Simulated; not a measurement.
# Nb wire along [110], 4 atoms a period: bands by functional and under strain

Aim: is the Nb wire along [110], 4 atoms a period a metal or a semiconductor?

Method: DFT PBE, plane waves, PAW; relaxation of a wire's period, in the first sound run; inputs show where later runs differ.

### Step 1. Starting point

The cell holds 4 atoms: 4 Nb. Its edges and angles: a = 8.455 Å, b = 9.141 Å, c = 4.681 Å, α = 90.0°, β = 90.0°, γ = 90.0°. Vacuum lies along a and b. The structure's axis is c.

### Step 2. The relaxed wire

Band widths follow the bond lengths, so the wire is relaxed first. The atoms and the third cell vector are free; the box across stays fixed as vacuum. A Fermi-Dirac smearing is set since the result may be a metal. The pressure printed is a third of the stress's trace over the whole box, vacuum included; only the stress along the axis is relaxed.

The input, input.yaml:

```yaml
crystal:
  lattice:
    - [8.455, 0.0, 0.0]
    - [0.0, 9.141, 0.0]
    - [0.0, 0.0, 4.6810468915]
  atoms:
    - { symbol: Nb, position: [0.402128918, 0.371950552, 0.0] }
    - { symbol: Nb, position: [0.597871082, 0.627997314, 0.0] }
    - { symbol: Nb, position: [0.402128918, 0.627997314, 0.5] }
    - { symbol: Nb, position: [0.597871082, 0.371950552, 0.5] }
kpoints:
  mp_grid: { grid: [1, 1, 18] }
scf:
  occupations: { method: fermi_dirac, width: 0.05 }
hamiltonian:
  xc: pbe
relax:
  cell: { fix: [a, b, alpha, beta, gamma] }
  max_steps: 60
```

The run is started by

```sh
$ dft run input.yaml --threads 8 --pin off --max-ram 16384MiB --backend cpu --events-out ev --progress --plain --runs-dir out
```

Numbers of over 12 decimals in the logs are rounded to 6 here.

The program printed:

```text
Engine: dft, x86_64-unknown-linux-gnu
Pseudopotentials: kind: paw
Pseudopotential: Nb, paw, valence charge 13, recommended cutoff 420 eV (normal), Nb.paw
Functional definition: PBE
  parameter kappa = 0.804
  parameter beta = 0.066725
  exchange = pbe_x(kappa = kappa, mu = beta*pi^2/3)
  correlation = pbe_c(beta = beta)
Crystal: 4 atoms, lattice volume = 361.785 Å³
Basis set: ecut = 420 eV, 7049 PW (Γ), exchange–correlation on 120×128×64 points (8 copies of the dense FFT grid, shifted against one another)
Bands: 32, of which v1, the nominal top of the filled ones, is band 26 counted from 1 (25 counted from 0)
Symmetry: 8 space group operations
Space group: Pccm (ITA 49), of the structure as read, at distance tolerance 7.1e-5 Å
k-points: 10 of 18
Non-local potential: Nb, projectors of the file, l = 0: 3, l = 1: 2, l = 2: 2, l = 3: 1
PAW form: soft (Blöchl's): semilocal exchange-correlation on the pseudo side does not see the compensation charge
PAW one-centre angular grid: Nb, 590 points (default); XC on 64 Gauss nodes
Initial density: superposition of atomic densities (neutral atoms: chi_scale 0, normalization atom), corrected by the library's trained network
Initial wavefunctions: pseudopotential atomic-orbital guess
Functional: x = pbe(κ = 0.804, μ = 0.219515), c = pbe(β = 0.066725)
SCF iter   1: F=—  HF=-18196.588115 eV  |F-HF|=—  |Δ(HF+E_count)|=         —  Δρ=5.77e-3  dr2=2.18e-1  ethr=1.77e-3  ⟨swp⟩=6.4  Hψ=1316  notcnv=0
preconditioner: auto → LDOS  [metal: Δε(μ)=0.088 eV  Ē_g=1.842 eV  σ=0.050 eV  W_gap=0.41  n_scr=42 (ndim 8)  ℏωp=8.7 eV  f_vac=0.510  D(μ)=7.95/eV (n_scr^D=42)  β→1.0]
SCF iter   2: F=—  HF=-18196.572998 eV  |F-HF|=—  |Δ(HF+E_count)|=   1.51e-2  Δρ=2.85e-3  dr2=9.74e-2  ethr=4.19e-4  ⟨swp⟩=3.4  Hψ=592  notcnv=0
SCF iter   3: F=—  HF=-18196.566345 eV  |F-HF|=—  |Δ(HF+E_count)|=   6.65e-3  Δρ=8.65e-4  dr2=8.08e-3  ethr=1.87e-4  ⟨swp⟩=2.7  Hψ=490  notcnv=0
SCF iter   4: F=—  HF=-18196.566002 eV  |F-HF|=—  |Δ(HF+E_count)|=   3.44e-4  Δρ=2.34e-4  dr2=4.15e-4  ethr=1.55e-5  ⟨swp⟩=2.2  Hψ=464  notcnv=0
SCF iter   5: F=—  HF=-18196.566225 eV  |F-HF|=—  |Δ(HF+E_count)|=   2.23e-4  Δρ=7.59e-5  dr2=4.34e-5  ethr=7.99e-7  ⟨swp⟩=2.4  Hψ=478  notcnv=0
SCF iter   6: F=—  HF=-18196.566416 eV  |F-HF|=—  |Δ(HF+E_count)|=   1.91e-4  Δρ=2.94e-5  dr2=9.57e-6  ethr=8.35e-8  ⟨swp⟩=2.4  Hψ=575  notcnv=0
SCF iter   7: F=—  HF=-18196.566417 eV  |F-HF|=—  |Δ(HF+E_count)|=   5.51e-7  Δρ=1.06e-5  dr2=6.04e-7  ethr=1.84e-8  ⟨swp⟩=2.9  Hψ=643  notcnv=0
SCF iter   8: F=-18196.566417 eV  HF=-18196.566417 eV  |F-HF|=2.11e-9  |Δ(HF+E_count)|=   3.81e-7  Δρ=2.69e-6  dr2=5.22e-8  ethr=1.92e-10  ⟨swp⟩=5.6  Hψ=1265  notcnv=0
SCF 1 converged in 8 iterations: F = -18196.566417 eV  dr2 = 5.22e-8
  greatest PAW one-centre occupation: 0.998 electrons in one spin orbital (limit 2), on the Nb atom at site 3 (counted from 0), in its partial waves of l = 0
relax step   1: F+E_penalty+E_count = -18196.56641700 eV  Δ(F+E_penalty+E_count) = +0.000e0 eV  max|allowed force component| = 2.852e0 eV/Å  Δτ_max = 0.0000 Å  P = -5.309 GPa  Ω = 361.785 Å³  fix = [a, b, alpha, beta, gamma]  reactions: a -2.240, b -5.689 GPa  (8 SCF iters, dr2 threshold 1.00e-7 eV, accepted)
Crystal: 4 atoms, lattice volume = 352.372 Å³
Basis set: ecut = 420 eV, 6869 PW (Γ), exchange–correlation on 120×128×64 points (8 copies of the dense FFT grid, shifted against one another)
Initial density: handed on by an earlier stage of this run
Initial wavefunctions: those handed on with the density
SCF iter   1: F=—  HF=-18199.113407 eV  |F-HF|=—  |Δ(HF+E_count)|=         —  Δρ=1.74e-2  dr2=1.76e0  ethr=3.10e-3  ⟨swp⟩=9.2  Hψ=1551  notcnv=0
preconditioner: auto → LDOS  [metal: Δε(μ)=0.097 eV  Ē_g=2.406 eV  σ=0.050 eV  W_gap=0.44  n_scr=42 (ndim 8)  ℏωp=8.8 eV  f_vac=0.554  D(μ)=4.81/eV (n_scr^D=26)  β→1.0]
SCF iter   2: F=—  HF=-18198.945078 eV  |F-HF|=—  |Δ(HF+E_count)|=   1.68e-1  Δρ=1.03e-2  dr2=9.79e-1  ethr=3.10e-3  ⟨swp⟩=3.9  Hψ=748  notcnv=0
SCF iter   3: F=—  HF=-18198.843842 eV  |F-HF|=—  |Δ(HF+E_count)|=   1.01e-1  Δρ=2.87e-3  dr2=7.13e-2  ethr=1.88e-3  ⟨swp⟩=3.4  Hψ=585  notcnv=0
SCF iter   4: F=—  HF=-18198.836411 eV  |F-HF|=—  |Δ(HF+E_count)|=   7.43e-3  Δρ=7.70e-4  dr2=2.75e-3  ethr=1.37e-4  ⟨swp⟩=2.3  Hψ=556  notcnv=0
SCF iter   5: F=—  HF=-18198.837943 eV  |F-HF|=—  |Δ(HF+E_count)|=   1.53e-3  Δρ=2.25e-4  dr2=2.99e-4  ethr=5.29e-6  ⟨swp⟩=2.8  Hψ=638  notcnv=0
SCF iter   6: F=—  HF=-18198.838347 eV  |F-HF|=—  |Δ(HF+E_count)|=   4.04e-4  Δρ=9.40e-5  dr2=4.27e-5  ethr=5.76e-7  ⟨swp⟩=2.1  Hψ=542  notcnv=0
SCF iter   7: F=—  HF=-18198.838364 eV  |F-HF|=—  |Δ(HF+E_count)|=   1.66e-5  Δρ=2.73e-5  dr2=1.62e-6  ethr=8.21e-8  ⟨swp⟩=2.0  Hψ=536  notcnv=0
SCF iter   8: F=-18198.838371 eV  HF=-18198.838370 eV  |F-HF|=4.23e-7  |Δ(HF+E_count)|=   6.53e-6  Δρ=9.04e-6  dr2=1.68e-7  ethr=7.69e-10  ⟨swp⟩=5.9  Hψ=1241  notcnv=0
SCF 2 converged in 8 iterations: F = -18198.838371 eV  dr2 = 1.68e-7
relax step   2: F+E_penalty+E_count = -18198.83837060 eV  Δ(F+E_penalty+E_count) = -2.272e0 eV  max|allowed force component| = 1.626e0 eV/Å  Δτ_max = 0.1950 Å  P = -1.697 GPa  Ω = 352.372 Å³  energy of the carried Pulay correction = +3.238e-4 eV  fix = [a, b, alpha, beta, gamma]  reactions: a +0.719, b -2.765 GPa  (8 SCF iters, dr2 threshold 4.00e-7 eV, accepted)
Crystal: 4 atoms, lattice volume = 346.995 Å³
Basis set: ecut = 420 eV, 6793 PW (Γ), exchange–correlation on 120×128×64 points (8 copies of the dense FFT grid, shifted against one another)
iter 1 solved again at ethr=1.19e-3 eV; its pass at ethr=3.10e-3 eV (dr2=6.20e-1 eV) is discarded
SCF iter   1: F=—  HF=-18199.458877 eV  |F-HF|=—  |Δ(HF+E_count)|=         —  Δρ=1.51e-2  dr2=6.41e-1  ethr=1.19e-3  ⟨swp⟩=1.3  Hψ=1952  notcnv=0
preconditioner: auto → LDOS  [metal: Δε(μ)=0.076 eV  Ē_g=2.566 eV  σ=0.050 eV  W_gap=0.34  n_scr=42 (ndim 8)  ℏωp=8.9 eV  f_vac=0.563  D(μ)=6.06/eV (n_scr^D=38)  β→1.0]
SCF iter   2: F=—  HF=-18199.419296 eV  |F-HF|=—  |Δ(HF+E_count)|=   3.96e-2  Δρ=4.95e-3  dr2=1.68e-1  ethr=1.19e-3  ⟨swp⟩=3.6  Hψ=554  notcnv=0
SCF iter   3: F=—  HF=-18199.422446 eV  |F-HF|=—  |Δ(HF+E_count)|=   3.15e-3  Δρ=1.95e-3  dr2=3.72e-2  ethr=3.23e-4  ⟨swp⟩=3.5  Hψ=609  notcnv=0
SCF iter   4: F=—  HF=-18199.418923 eV  |F-HF|=—  |Δ(HF+E_count)|=   3.52e-3  Δρ=7.24e-4  dr2=2.25e-3  ethr=7.15e-5  ⟨swp⟩=2.2  Hψ=502  notcnv=0
SCF iter   5: F=—  HF=-18199.419070 eV  |F-HF|=—  |Δ(HF+E_count)|=   1.47e-4  Δρ=1.63e-4  dr2=1.38e-4  ethr=4.33e-6  ⟨swp⟩=2.6  Hψ=560  notcnv=0
[...]
[... from here on, the SCF cycles and remarks between the steps are left out ...]
relax step   4: F+E_penalty+E_count = -18199.67384922 eV  Δ(F+E_penalty+E_count) = -2.545e-1 eV  max|allowed force component| = 3.495e-1 eV/Å  Δτ_max = 0.0736 Å  P = -1.121 GPa  Ω = 333.646 Å³  energy of the carried Pulay correction = +9.941e-4 eV  fix = [a, b, alpha, beta, gamma]  reactions: a -0.454, b -0.079 GPa  (7 SCF iters, dr2 threshold 4.00e-7 eV, accepted)
relax step   5: F+E_penalty+E_count = -18199.93842133 eV  Δ(F+E_penalty+E_count) = -2.646e-1 eV  max|allowed force component| = 4.055e-2 eV/Å  Δτ_max = 0.0362 Å  P = -0.664 GPa  Ω = 316.433 Å³  energy of the carried Pulay correction = +1.643e-3 eV  fix = [a, b, alpha, beta, gamma]  reactions: a +0.335, b +0.220 GPa  (7 SCF iters, dr2 threshold 4.00e-7 eV, accepted)
relax step   6: F+E_penalty+E_count = -18200.35020539 eV  Δ(F+E_penalty+E_count) = -4.118e-1 eV  max|allowed force component| = 3.767e-1 eV/Å  Δτ_max = 0.0545 Å  P = -0.933 GPa  Ω = 298.344 Å³  energy of the carried Pulay correction = +2.362e-3 eV  fix = [a, b, alpha, beta, gamma]  reactions: a +1.071, b +0.840 GPa  (8 SCF iters, dr2 threshold 4.00e-7 eV, accepted)
relax step   7: F+E_penalty+E_count = -18201.14848126 eV  Δ(F+E_penalty+E_count) = -7.983e-1 eV  max|allowed force component| = 3.291e-1 eV/Å  Δτ_max = 0.0576 Å  P = -1.551 GPa  Ω = 280.254 Å³  energy of the carried Pulay correction = +3.121e-3 eV  fix = [a, b, alpha, beta, gamma]  reactions: a +0.846, b +0.665 GPa  (9 SCF iters, dr2 threshold 4.00e-7 eV, accepted)
relax step   8: F+E_penalty+E_count = -18201.81370614 eV  Δ(F+E_penalty+E_count) = -6.652e-1 eV  max|allowed force component| = 2.131e-1 eV/Å  Δτ_max = 0.0437 Å  P = -1.137 GPa  Ω = 262.608 Å³  energy of the carried Pulay correction = +3.904e-3 eV  fix = [a, b, alpha, beta, gamma]  reactions: a +0.560, b +0.525 GPa  (8 SCF iters, dr2 threshold 4.00e-7 eV, accepted)
relax step   9: F+E_penalty+E_count = -18202.13794635 eV  Δ(F+E_penalty+E_count) = -3.242e-1 eV  max|allowed force component| = 4.349e-2 eV/Å  Δτ_max = 0.0444 Å  P = +0.010 GPa  Ω = 244.992 Å³  energy of the carried Pulay correction = +4.731e-3 eV  fix = [a, b, alpha, beta, gamma]  reactions: a +0.031, b +0.242 GPa  (7 SCF iters, dr2 threshold 4.00e-7 eV, accepted)
relax step  10: F+E_penalty+E_count = -18202.13915770 eV  Δ(F+E_penalty+E_count) = -1.211e-3 eV  max|allowed force component| = 9.489e-3 eV/Å  Δτ_max = 0.0069 Å  P = +0.133 GPa  Ω = 244.168 Å³  energy of the carried Pulay correction = +4.771e-3 eV  fix = [a, b, alpha, beta, gamma]  reactions: a +0.184, b +0.164 GPa  (6 SCF iters, dr2 threshold 1.49e-7 eV, accepted)
relax step  11: F+E_penalty+E_count = -18202.13917699 eV  Δ(F+E_penalty+E_count) = -1.929e-5 eV  max|allowed force component| = 2.258e-4 eV/Å  Δτ_max = 0.0005 Å  P = +0.105 GPa  Ω = 244.282 Å³  energy of the carried Pulay correction = +4.766e-3 eV  fix = [a, b, alpha, beta, gamma]  reactions: a +0.158, b +0.154 GPa  (6 SCF iters, dr2 threshold 6.33e-9 eV, accepted)
Basis set: ecut = 420 eV, 4773 PW (Γ), exchange–correlation on 120×128×48 points (8 copies of the dense FFT grid, shifted against one another)
Initial wavefunctions: pseudopotential atomic-orbital guess (no wavefunctions were taken with the density)
iter 1 solved again at ethr=1.40e-7 eV; its pass at ethr=3.10e-3 eV (dr2=7.29e-5 eV) is discarded
SCF iter   1: F=—  HF=-18202.137229 eV  |F-HF|=—  |Δ(HF+E_count)|=         —  Δρ=1.51e-4  dr2=6.25e-6  ethr=1.40e-7  ⟨swp⟩=4.4  Hψ=2395  notcnv=0
SCF iter   2: F=—  HF=-18202.137248 eV  |F-HF|=—  |Δ(HF+E_count)|=   1.85e-5  Δρ=1.68e-5  dr2=3.43e-7  ethr=1.20e-8  ⟨swp⟩=2.0  Hψ=580  notcnv=0
SCF iter   3: F=—  HF=-18202.137353 eV  |F-HF|=—  |Δ(HF+E_count)|=   1.05e-4  Δρ=5.63e-6  dr2=9.51e-8  ethr=6.60e-10  ⟨swp⟩=2.2  Hψ=585  notcnv=0
SCF iter   4: F=—  HF=-18202.137353 eV  |F-HF|=—  |Δ(HF+E_count)|=   3.02e-8  Δρ=1.31e-6  dr2=1.55e-8  ethr=1.83e-10  ⟨swp⟩=2.6  Hψ=656  notcnv=0
SCF iter   5: F=—  HF=-18202.137353 eV  |F-HF|=—  |Δ(HF+E_count)|=   3.04e-9  Δρ=3.01e-7  dr2=3.94e-10  ethr=2.99e-11  ⟨swp⟩=2.6  Hψ=581  notcnv=0
SCF iter   6: F=—  HF=-18202.137353 eV  |F-HF|=—  |Δ(HF+E_count)|=  3.64e-12  Δρ=1.11e-7  dr2=5.51e-11  ethr=1.00e-12  ⟨swp⟩=5.3  Hψ=1214  notcnv=0
SCF iter   7: F=-18202.137353 eV  HF=-18202.137353 eV  |F-HF|=7.28e-12  |Δ(HF+E_count)|=  1.09e-11  Δρ=2.15e-8  dr2=2.15e-12  ethr=1.00e-12  ⟨swp⟩=5.0  Hψ=1019  notcnv=0
SCF 12 converged in 7 iterations: F = -18202.137353 eV  dr2 = 2.15e-12
relax step  12: F+E_penalty+E_count = -18202.13735280 eV  Δ(F+E_penalty+E_count) = +1.824e-3 eV  max|allowed force component| = 5.889e-4 eV/Å  Δτ_max = 0.0000 Å  P = +0.103 GPa  Ω = 244.282 Å³  fix = [a, b, alpha, beta, gamma]  reactions: a +0.158, b +0.154 GPa  stress off target by 4.00e-3 GPa on what of the cell is left free  SCF on the basis re-selected at this cell (its energy is not comparable with the rows above)  (7 SCF iters)
basis re-selected at this cell: Δ(F+E_penalty+E_count) = +1.824e-3 eV, ΔP = -0.002 GPa vs the last step (what re-selecting the basis moved, of the pressure what is left beyond the Pulay correction that the steps carried, after the strain that the cell walked since its last selection, with what the two solves' SCF thresholds leave and, on support functions, any second-order correction that the steps lacked; it is no measure of the basis error at this ecutwfc). The dense FFT grid was sized anew with the basis: this SCF ran on 60×64×24 points, the steps before it on 60×64×32, so part of this shift can come from that change (see relax.cell in the input reference). [rest of the remark cut]
SCF converged after 7 iterations
Free energy (F): -18202.137353 eV
Harris-Foulkes:  -18202.137353 eV  (|F-HF|=7.28e-12)
Internal energy: -18202.115669 eV  (E = F + TS)
E sigma→0 (E₀):  -18202.126511 eV
Entropy (-TS):   -0.021684 eV (-5.421 meV/atom)
Fermi energy:    3.342127 eV
--- Per-component energies (eV) ---
  E_band       = -1037.718304
  E_kinetic    = 1579.101850
  E_local      = -12369.917339  (includes V_loc(G=0)·N_el)
  E_nonlocal   = 489.658362
  E_hartree    = 5271.358699
  E_xc         = -696.926586
  E_vxc        = -844.568746  (∫ρ·V_xc dr)
  E_paw        = -12296.496402  (= ΣΔE_a)
  E_vpaw       = -434.709996  (= ΣTr[D̂ρ^β])
  E_aug_tail   = 0.000027  (compensation charges beyond the density's cutoff)
  E_ewald      = -178.894280
  E_smearing   = -0.021684  (= −TS)
  E_closure    = -0.000000  (closes the sum)
  Σ components = -18202.137353   (vs F -18202.137353, Δ=0.00e0)
--- Forces (eV/Å), atoms counted from 1 ---
  atom   1  Nb    -0.00058891    -0.00042089    -0.00000000
  atom   2  Nb     0.00058891     0.00042089     0.00000000
  atom   3  Nb    -0.00058891     0.00042089    -0.00000000
  atom   4  Nb     0.00058891    -0.00042089     0.00000000
  max |Σ_I F_I| component: 1.08e-19 eV/Å
--- Stress (GPa, compression-positive) ---
        0.158430      -0.000000       0.000000
       -0.000000       0.154198       0.000000
        0.000000       0.000000      -0.003998
  P = ⅓ Tr σ = 0.1029 GPa (1.029 kbar)
--- Relaxed structure (11 steps of the walk, 11 accepted, 1 SCFs on fresh bases) ---
  F+E_penalty+E_count = -18202.13735280 eV   max|allowed force component| = 5.889e-4 eV/Å   (the final SCF, on the basis selected at the relaxed cell)
  cell:  # Å, volume = 244.2819 Å³
    - [8.455, 0, 0]
    - [0, 9.141, 0]
    - [0, 0, 3.160705]
  atoms:
    - { symbol: Nb, position: [0.375785, 0.385170, 2.6413932737714065e-18] }
    - { symbol: Nb, position: [0.624215, 0.614778, -2.6413932737714065e-18] }
    - { symbol: Nb, position: [0.375785, 0.614778, 0.5] }
    - { symbol: Nb, position: [0.624215, 0.385170, 0.5] }
```

The job ended after 5.6 s (8 threads of AMD EPYC 9B45 (Zen 5), shared host; peak memory 0.96 GiB; 37 s of CPU time).

Relaxation path:

```
step  energy less that of the first step (eV)  largest force component (eV/Å)  pressure (GPa)  volume (Å³)
   1                                   0.0000                          2.8520           -5.31       361.78
   2                                  -2.2720                          1.6258           -1.70       352.37
   3                                  -2.8529                          0.8787            0.26       347.00
   4                                  -3.1074                          0.3495           -1.12       333.65
   5                                  -3.3720                          0.0405           -0.66       316.43
   6                                  -3.7838                          0.3767           -0.93       298.34
   7                                  -4.5821                          0.3291           -1.55       280.25
   8                                  -5.2473                          0.2131           -1.14       262.61
   9                                  -5.5715                          0.0435            0.01       244.99
  10                                  -5.5727                          0.0095            0.13       244.17
  11                                  -5.5728                          0.0002            0.10       244.28
 12*                                  -5.5709                          0.0006            0.10       244.28
```

Relaxation steps marked * repeat the geometry before them on a plane-wave basis chosen anew for their cell, so energy and pressure can jump there.

Forces are held to the 8 operations that the run works with; a distortion that breaks them can't arise in this run.

```
cell as run  before  after   change
      c (Å)   4.681  3.161  -32.5 %
```

The atoms that moved most (Å, along periodic axes as changes of fractional coordinates times the final cell, across vacuum about the mean position):

```
atom      dx      dy     dz  length
 Nb1  -0.223   0.121  0.000   0.253
 Nb2   0.223  -0.121  0.000   0.253
 Nb3  -0.223  -0.121  0.000   0.253
 Nb4   0.223   0.121  0.000   0.253
```

This step gave:

```yaml
energy_at_zero_smearing: -18202.1265 eV
cell_length_along_the_wire: 3.161 Å
```

The cell's length comes to 3.161 Å with spin left out. That is -32 % against the start, more than a small adjustment. 4 contacts a cell pass between under 1.1 and over 1.27 times the sum of covalent radii, so the wire has rearranged from the shape that names it.

[end of part 1 of 4]

[Logs are printed without paths, hosts, clocks, repeated set-up lines and the standing remarks that a program may print on its own settings, such as how far it seeks lower states.]

[Hosts, paths, dates, database ids (printed as entryN), source tags and the programs' standing remarks are cut or masked in the printed files.]
